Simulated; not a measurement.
# What other settings do to the phonons of V2NO2 monolayer, part 2 of 2

Which inputs matter for the phonons of V2NO2 monolayer, and which break the run?

DFT PBEsol, scalar-relativistic, plane waves, PAW; PAW set soft_1.

So far, highest frequency on the path or at a solved wavevector (cm⁻¹): step 3 (the dispersion) 657.

**5. Test: symmetry off**

The change under test: symmetry off. The result should not change, only the cost. Against the base run the input also has no q mesh and a 18×18×1 k mesh.

This step: DFT PBEsol, scalar-relativistic, plane waves, PAW; PAW set soft_1.

Input file input.yaml:

```yaml
crystal:
  lattice:
    - [2.8714334083, 0.0, 0.0]
    - [-1.4357167041, 2.4867342769, 0.0]
    - [0.0, 0.0, 32.6]
  atoms:
    - { symbol: "N", position: [0.0, 0.0, 0.3067484663] }
    - { symbol: V, position: [0.3333333333, 0.6666666667, 0.3417799602] }
    - { symbol: V, position: [0.6666666667, 0.3333333333, 0.2717169724] }
    - { symbol: O, position: [0.6666666667, 0.3333333333, 0.3723333869] }
    - { symbol: O, position: [0.3333333333, 0.6666666667, 0.2411635456] }
  symmetry: { detect: false }
  periodic: [true, true, false]
kpoints:
  mp_grid: { grid: [18, 18, 1] }
hamiltonian:
  xc: pbesol
  pseudopotentials: { kind: paw, paw: { folder: soft_1 }, xc_functional: pbe }
scf:
  occupations: { method: methfessel_paxton, width: 0.2 }
output:
  eigenvalues: true
phonons:
  method: dfpt
```

Run with:

```sh
> dft run input.yaml --threads 8 --pin off --max-ram 16384MiB --backend cpu --events-out ev --progress --plain --runs-dir out
```

Numbers of over 12 decimals in the logs are rounded to 6 here.

Output:

```text
Engine: dft, aarch64-unknown-linux-gnu
Pseudopotentials: kind: paw
Pseudopotential: N, paw, valence charge 5, recommended cutoff 420 eV (normal), soft_1/N.paw
Pseudopotential: V, paw, valence charge 13, recommended cutoff 420 eV (normal), soft_1/V.paw
Pseudopotential: O, paw, valence charge 6, recommended cutoff 420 eV (normal), soft_1/O.paw
Functional definition: PBEsol
  exchange = pbesol_x
  correlation = pbesol_c
Crystal: 5 atoms, lattice volume = 232.780 Å³
Basis set: ecut = 420 eV, 4573 PW (Γ), exchange–correlation on 40×40×450 points (8 copies of the dense FFT grid, shifted against one another)
Bands: 27, of which v1, the nominal top of the filled ones, is band 22 counted from 1 (21 counted from 0)
Symmetry: 1 space group operations
k-points: 164 of 324 (time reversal used)
Non-local potential: N, projectors of the file, l = 0: 2, l = 1: 2, l = 2: 1
Non-local potential: V, projectors of the file, l = 0: 3, l = 1: 2, l = 2: 3, l = 3: 1
Non-local potential: O, projectors of the file, l = 0: 2, l = 1: 2, l = 2: 1
PAW form: soft (Blöchl's): semilocal exchange-correlation on the pseudo side does not see the compensation charge
PAW frozen core: N, regenerated for the run's functional, and the local potential with it (the file was generated under x = pbe(κ = 0.804, μ = 0.219515), c = pbe(β = 0.066725))
PAW frozen core: V, regenerated for the run's functional, and the local potential with it (the file was generated under x = pbe(κ = 0.804, μ = 0.219515), c = pbe(β = 0.066725))
PAW frozen core: O, regenerated for the run's functional, and the local potential with it (the file was generated under x = pbe(κ = 0.804, μ = 0.219515), c = pbe(β = 0.066725))
PAW one-centre angular grid: N, 110 points (default); XC on 64 Gauss nodes
PAW one-centre angular grid: V, 590 points (default); XC on 64 Gauss nodes
PAW one-centre angular grid: O, 110 points (default); XC on 64 Gauss nodes
Initial density: superposition of atomic densities (neutral atoms: chi_scale 0, normalization atom)
Initial wavefunctions: pseudopotential atomic-orbital guess
Functional: x = pbesol(κ = 0.804, μ = 0.123457), c = pbesol(β = 0.046)
SCF iter   1: F=—  HF=-7280.113672 eV  |F-HF|=—  |Δ(HF+E_count)|=         —  Δρ=9.83e-2  dr2=2.41e1  ethr=3.10e-3  ⟨swp⟩=12.3  Hψ=32704  notcnv=0
preconditioner: auto → LDOS  [metal: Δε(μ)=0.041 eV  Ē_g=10.950 eV  σ=0.200 eV  W_gap=0.17  n_scr=20 (ndim 8)  ℏωp=12.6 eV  f_vac=0.769  D(μ)=1.69/eV (n_scr^D=10)  β→1.0]
SCF iter   2: F=—  HF=-7281.056537 eV  |F-HF|=—  |Δ(HF+E_count)|=   9.43e-1  S|Δr|=    0.00e0  Δρ=1.70e-1  dr2=7.16e1  ethr=3.10e-3  ⟨swp⟩=5.1  Hψ=16119  notcnv=0  defer=21  recentre
SCF iter   3: F=—  HF=-7275.422073 eV  |F-HF|=—  |Δ(HF+E_count)|=    5.63e0  S|Δr|=    0.00e0  Δρ=3.61e-2  dr2=3.47e0  ethr=3.10e-3  ⟨swp⟩=5.0  Hψ=16198  notcnv=0
SCF iter   4: F=—  HF=-7274.771113 eV  |F-HF|=—  |Δ(HF+E_count)|=   6.51e-1  S|Δr|=    0.00e0  Δρ=5.60e-3  dr2=7.54e-2  ethr=3.10e-3  ⟨swp⟩=3.7  Hψ=10939  notcnv=0
SCF iter   5: F=—  HF=-7274.756816 eV  |F-HF|=—  |Δ(HF+E_count)|=   1.43e-2  S|Δr|=    0.00e0  Δρ=1.70e-3  dr2=8.03e-3  ethr=1.75e-4  ⟨swp⟩=3.5  Hψ=10437  notcnv=0
SCF iter   6: F=—  HF=-7274.756038 eV  |F-HF|=—  |Δ(HF+E_count)|=   7.78e-4  S|Δr|=    0.00e0  Δρ=3.71e-4  dr2=3.41e-4  ethr=1.87e-5  ⟨swp⟩=3.3  Hψ=8048  notcnv=0
SCF iter   7: F=—  HF=-7274.756051 eV  |F-HF|=—  |Δ(HF+E_count)|=   1.22e-5  S|Δr|=    0.00e0  Δρ=1.47e-4  dr2=6.35e-5  ethr=7.92e-7  ⟨swp⟩=3.6  Hψ=10792  notcnv=0
SCF iter   8: F=—  HF=-7274.756046 eV  |F-HF|=—  |Δ(HF+E_count)|=   4.73e-6  S|Δr|=    0.00e0  Δρ=5.98e-5  dr2=1.07e-5  ethr=1.48e-7  ⟨swp⟩=2.2  Hψ=6555  notcnv=0
SCF iter   9: F=—  HF=-7274.756046 eV  |F-HF|=—  |Δ(HF+E_count)|=   4.03e-7  S|Δr|=    0.00e0  Δρ=1.49e-5  dr2=8.89e-7  ethr=2.48e-8  ⟨swp⟩=3.3  Hψ=9323  notcnv=0
SCF iter  10: F=—  HF=-7274.756040 eV  |F-HF|=—  |Δ(HF+E_count)|=   5.61e-6  S|Δr|=    0.00e0  Δρ=3.22e-6  dr2=2.90e-8  ethr=2.07e-9  ⟨swp⟩=3.0  Hψ=8634  notcnv=0
SCF iter  11: F=—  HF=-7274.756040 eV  |F-HF|=—  |Δ(HF+E_count)|=   3.02e-8  S|Δr|=    0.00e0  Δρ=4.72e-7  dr2=3.69e-10  ethr=6.75e-11  ⟨swp⟩=3.7  Hψ=10451  notcnv=0
SCF iter  12: F=—  HF=-7274.756040 eV  |F-HF|=—  |Δ(HF+E_count)|=  4.19e-10  S|Δr|=    0.00e0  Δρ=1.83e-7  dr2=6.74e-11  ethr=1.00e-12  ⟨swp⟩=4.1  Hψ=11385  notcnv=0
SCF iter  13: F=-7274.756040 eV  HF=-7274.756040 eV  |F-HF|=4.27e-11  |Δ(HF+E_count)|=  3.32e-10  S|Δr|=    0.00e0  Δρ=4.49e-8  dr2=3.91e-12  ethr=1.00e-12  ⟨swp⟩=14.0  Hψ=39810  notcnv=0
SCF 1 converged in 13 iterations: F = -7274.756040 eV  dr2 = 3.91e-12
[...]
DFPT response loops at Γ: preconditioner auto → none (partly filled bands, converged f_vac=0.783); β = 0.50; Broyden in place of MSR1
```

The job ended after 4.2 min (8 threads of Arm Neoverse V2, shared host; peak memory 3.5 GiB).

The run was cut off at the time limit after its SCF cycle had converged; no result of it is taken.

The program's message: “Warning: R”

**6. Test: Methfessel-Paxton smearing 0.05 eV**

The change under test: Methfessel-Paxton smearing 0.05 eV. Smearing changes how the states near the Fermi level or the gap screen a displacement. Against the base run the input also has a 2×2×1 q mesh and a 18×18×1 k mesh.

input.yaml, as its differences from that of step 5:

```diff
@@ -11,3 +11,2 @@
     - { symbol: O, position: [0.3333333333, 0.6666666667, 0.2411635456] }
-  symmetry: { detect: false }
   periodic: [true, true, false]
@@ -19,3 +18,3 @@
 scf:
-  occupations: { method: methfessel_paxton, width: 0.2 }
+  occupations: { method: methfessel_paxton, width: 0.05 }
 output:
@@ -24 +23,10 @@
   method: dfpt
+  qmesh: [2, 2, 1]
+  temperatures: { t_max: 1000, t_step: 50 }
+  qpath:
+    path:
+      - [0.0, 0.0, 0.0]
+      - [0.5, 0.0, 0.0]
+      - [0.33333333, 0.33333333, 0.0]
+      - [0.0, 0.0, 0.0]
+    npoints: 10
```

Output:

```text
[...]
Crystal: 5 atoms, lattice volume = 232.780 Å³
Basis set: ecut = 420 eV, 4573 PW (Γ), exchange–correlation on 40×40×450 points (8 copies of the dense FFT grid, shifted against one another)
Bands: 27, of which v1, the nominal top of the filled ones, is band 22 counted from 1 (21 counted from 0)
Symmetry: 12 space group operations
k-points: 37 of 324 (irreducible under 6 space group operations, time reversal used)
[...]
SCF iter   1: F=—  HF=-7280.113649 eV  |F-HF|=—  |Δ(HF+E_count)|=         —  Δρ=9.84e-2  dr2=2.42e1  ethr=3.10e-3  ⟨swp⟩=14.3  Hψ=7684  notcnv=0
[...]
SCF iter  13: F=-7274.754331 eV  HF=-7274.754331 eV  |F-HF|=1.82e-12  |Δ(HF+E_count)|=  2.76e-10  S|Δr|=    0.00e0  Δρ=2.88e-8  dr2=1.34e-12  ethr=1.00e-12  ⟨swp⟩=20.2  Hψ=8641  notcnv=0
SCF 1 converged in 13 iterations: F = -7274.754331 eV  dr2 = 1.34e-12
[...]
SCF converged after 13 iterations
[...]
Free energy (F): -7274.754331 eV
[...]
Internal energy: -7274.753244 eV  (E = F + TS)
E sigma→0 (E₀):  -7274.754060 eV
Entropy (-TS):   -0.001087 eV (-0.217 meV/atom)
Fermi energy:    -6.306208 eV
[...]
--- Band table (eV; the first three rows and the last of 37) ---
  k-point 0: bands = [... 18 lower, -8.7955, -8.7955, -7.4769, -7.4769, -6.4036, -6.2197, -6.2197, -4.8824, ... 1 higher]
  k-point 1: bands = [... 18 lower, -9.0179, -8.9913, -7.3410, -7.2780, -6.5115, -6.2090, -6.0652, -4.8983, ... 1 higher]
  k-point 2: bands = [... 18 lower, -9.3697, -8.8494, -7.2605, -6.9186, -6.4707, -6.1384, -5.8645, -4.9379, ... 1 higher]
  k-point 36: bands = [... 18 lower, -10.3976, -10.3976, -6.4708, -6.3312, -6.3312, -5.1964, -5.1964, -5.0543, ... 1 higher]
[...]
ASR residual: 3.504e-5 → 0.000e0 eV/Å²; symmetrization residual: 8.374e-6 eV/Å²
[...]
ASR residual per site (eV/Å²): 3.50e-5 1.05e-5 7.94e-6 3.34e-5 3.04e-5
[...]
--- Phonons (arbitrary-q DFPT): 2 irreducible q on the 2×2×1 mesh ---
[...]
interpolated dispersion: 31 rows × 15 modes
[...]
```

The job ended after 3.3 min (8 threads; peak memory 1.9 GiB; 25 min of CPU time).

Numbers from this step:

- sum-rule residual before enforcement: 3.50e-5 eV/Å²
- lowest frequency on the path: -265.7 cm⁻¹
- highest frequency on the path or at a solved wavevector: 660.4 cm⁻¹
- highest optical mode at the zone centre (no LO-TO term): 655.5 cm⁻¹
- lowest optical zone-centre mode: 60.78 cm⁻¹
- lowest mode on the q mesh (acoustic modes at Γ apart): -263.1 cm⁻¹

Frequencies (cm⁻¹) solved at each irreducible wavevector; negative means imaginary. Frequencies by wavevector, by row:

```tsv
q in reciprocal lattice units	star	mode 1	mode 2	mode 3	mode 4	mode 13	mode 14	mode 15
0 0 0	1	0	0	0	60.8	602.1	602.1	655.5
0 -0.5 0	3	-263.1	-165.6	-85.5	-80.7	583.2	629.3	660.4
```

Patterns of degenerate modes are one choice out of their space. Modes at Γ, with each element's share of the kinetic energy:

```tsv
mode	frequency (cm⁻¹)	symmetry	N %	V %	O %
1	0.0	acoustic	9	69	22
2	0.0	acoustic	9	69	22
3	0.0	acoustic	9	69	22
4	60.8	Eg	0	93	7
5	60.8	Eg	0	93	7
6	276.5	A1g	0	82	18
7	346.9	Eu	0	24	76
8	346.9	Eu	0	24	76
9	358.0	Eg	0	7	93
10	358.0	Eg	0	7	93
11	527.9	A1g	0	18	82
12	582.3	A2u	2	20	78
13	602.1	Eu	91	7	2
14	602.1	Eu	91	7	2
15	655.5	A2u	88	12	0
```

Displacements in mode 5 (60.8 cm⁻¹), the largest set to 1:
```
N1   0.00  0.00  0.00
V2   1.00 -0.16  0.00
V3  -1.00  0.16  0.00
O4   0.48 -0.08  0.00
O5  -0.48  0.08  0.00
```

Displacements in mode 14 (602.1 cm⁻¹), the largest set to 1:
```
N1   1.00  0.00  0.00
V2  -0.11  0.00  0.00
V3  -0.11  0.00  0.00
O4  -0.10  0.00  0.00
O5  -0.10  0.00  0.00
```

With Methfessel-Paxton smearing 0.05 eV the modes at Γ move by up to 67.3 cm⁻¹.

**7. Results**

- highest optical mode at the zone centre (no LO-TO term), base: 656 cm⁻¹
- lowest optical zone-centre mode, base: 129 cm⁻¹
- highest optical mode at the zone centre (no LO-TO term), Methfessel-Paxton smearing 0.05 eV: 656 cm⁻¹
- lowest optical zone-centre mode, Methfessel-Paxton smearing 0.05 eV: 60.8 cm⁻¹

**Reading.** With fixed occupations the run was refused at the start: fixed occupations on a metal. With symmetry off the run was stopped at its time limit after 254 s, which says nothing on the setting. With Methfessel-Paxton smearing 0.05 eV the modes at Γ move by up to 67.3 cm⁻¹. The base run itself has imaginary modes: it ran to its end, but the structure is not a minimum. With no gap, or one that is small against the smearing, the frequencies hang on the k mesh and the smearing, most of all near Kohn anomalies. The phonon runs are without spin polarisation, although the cell has an odd electron count. In a sheet or slab the interpolated bending branch near Γ is rough, since the rotational sum rule isn't imposed. The PAW files were made for PBE and serve the other functionals too. A phonon run warned that its eigensolver left some bands unconverged in a pass. The starting cell was built on a prototype and not taken from a measurement. These are harmonic frequencies at zero temperature: anharmonic shifts, linewidths and thermal expansion are left out.

[Logs are printed without paths, hosts, clocks, repeated set-up lines and the standing remarks that a program may print on its own settings, such as how far it seeks lower states.]

[Hosts, paths, dates, database ids (printed as entryN), source tags and the programs' standing remarks are cut or masked in the printed files.]
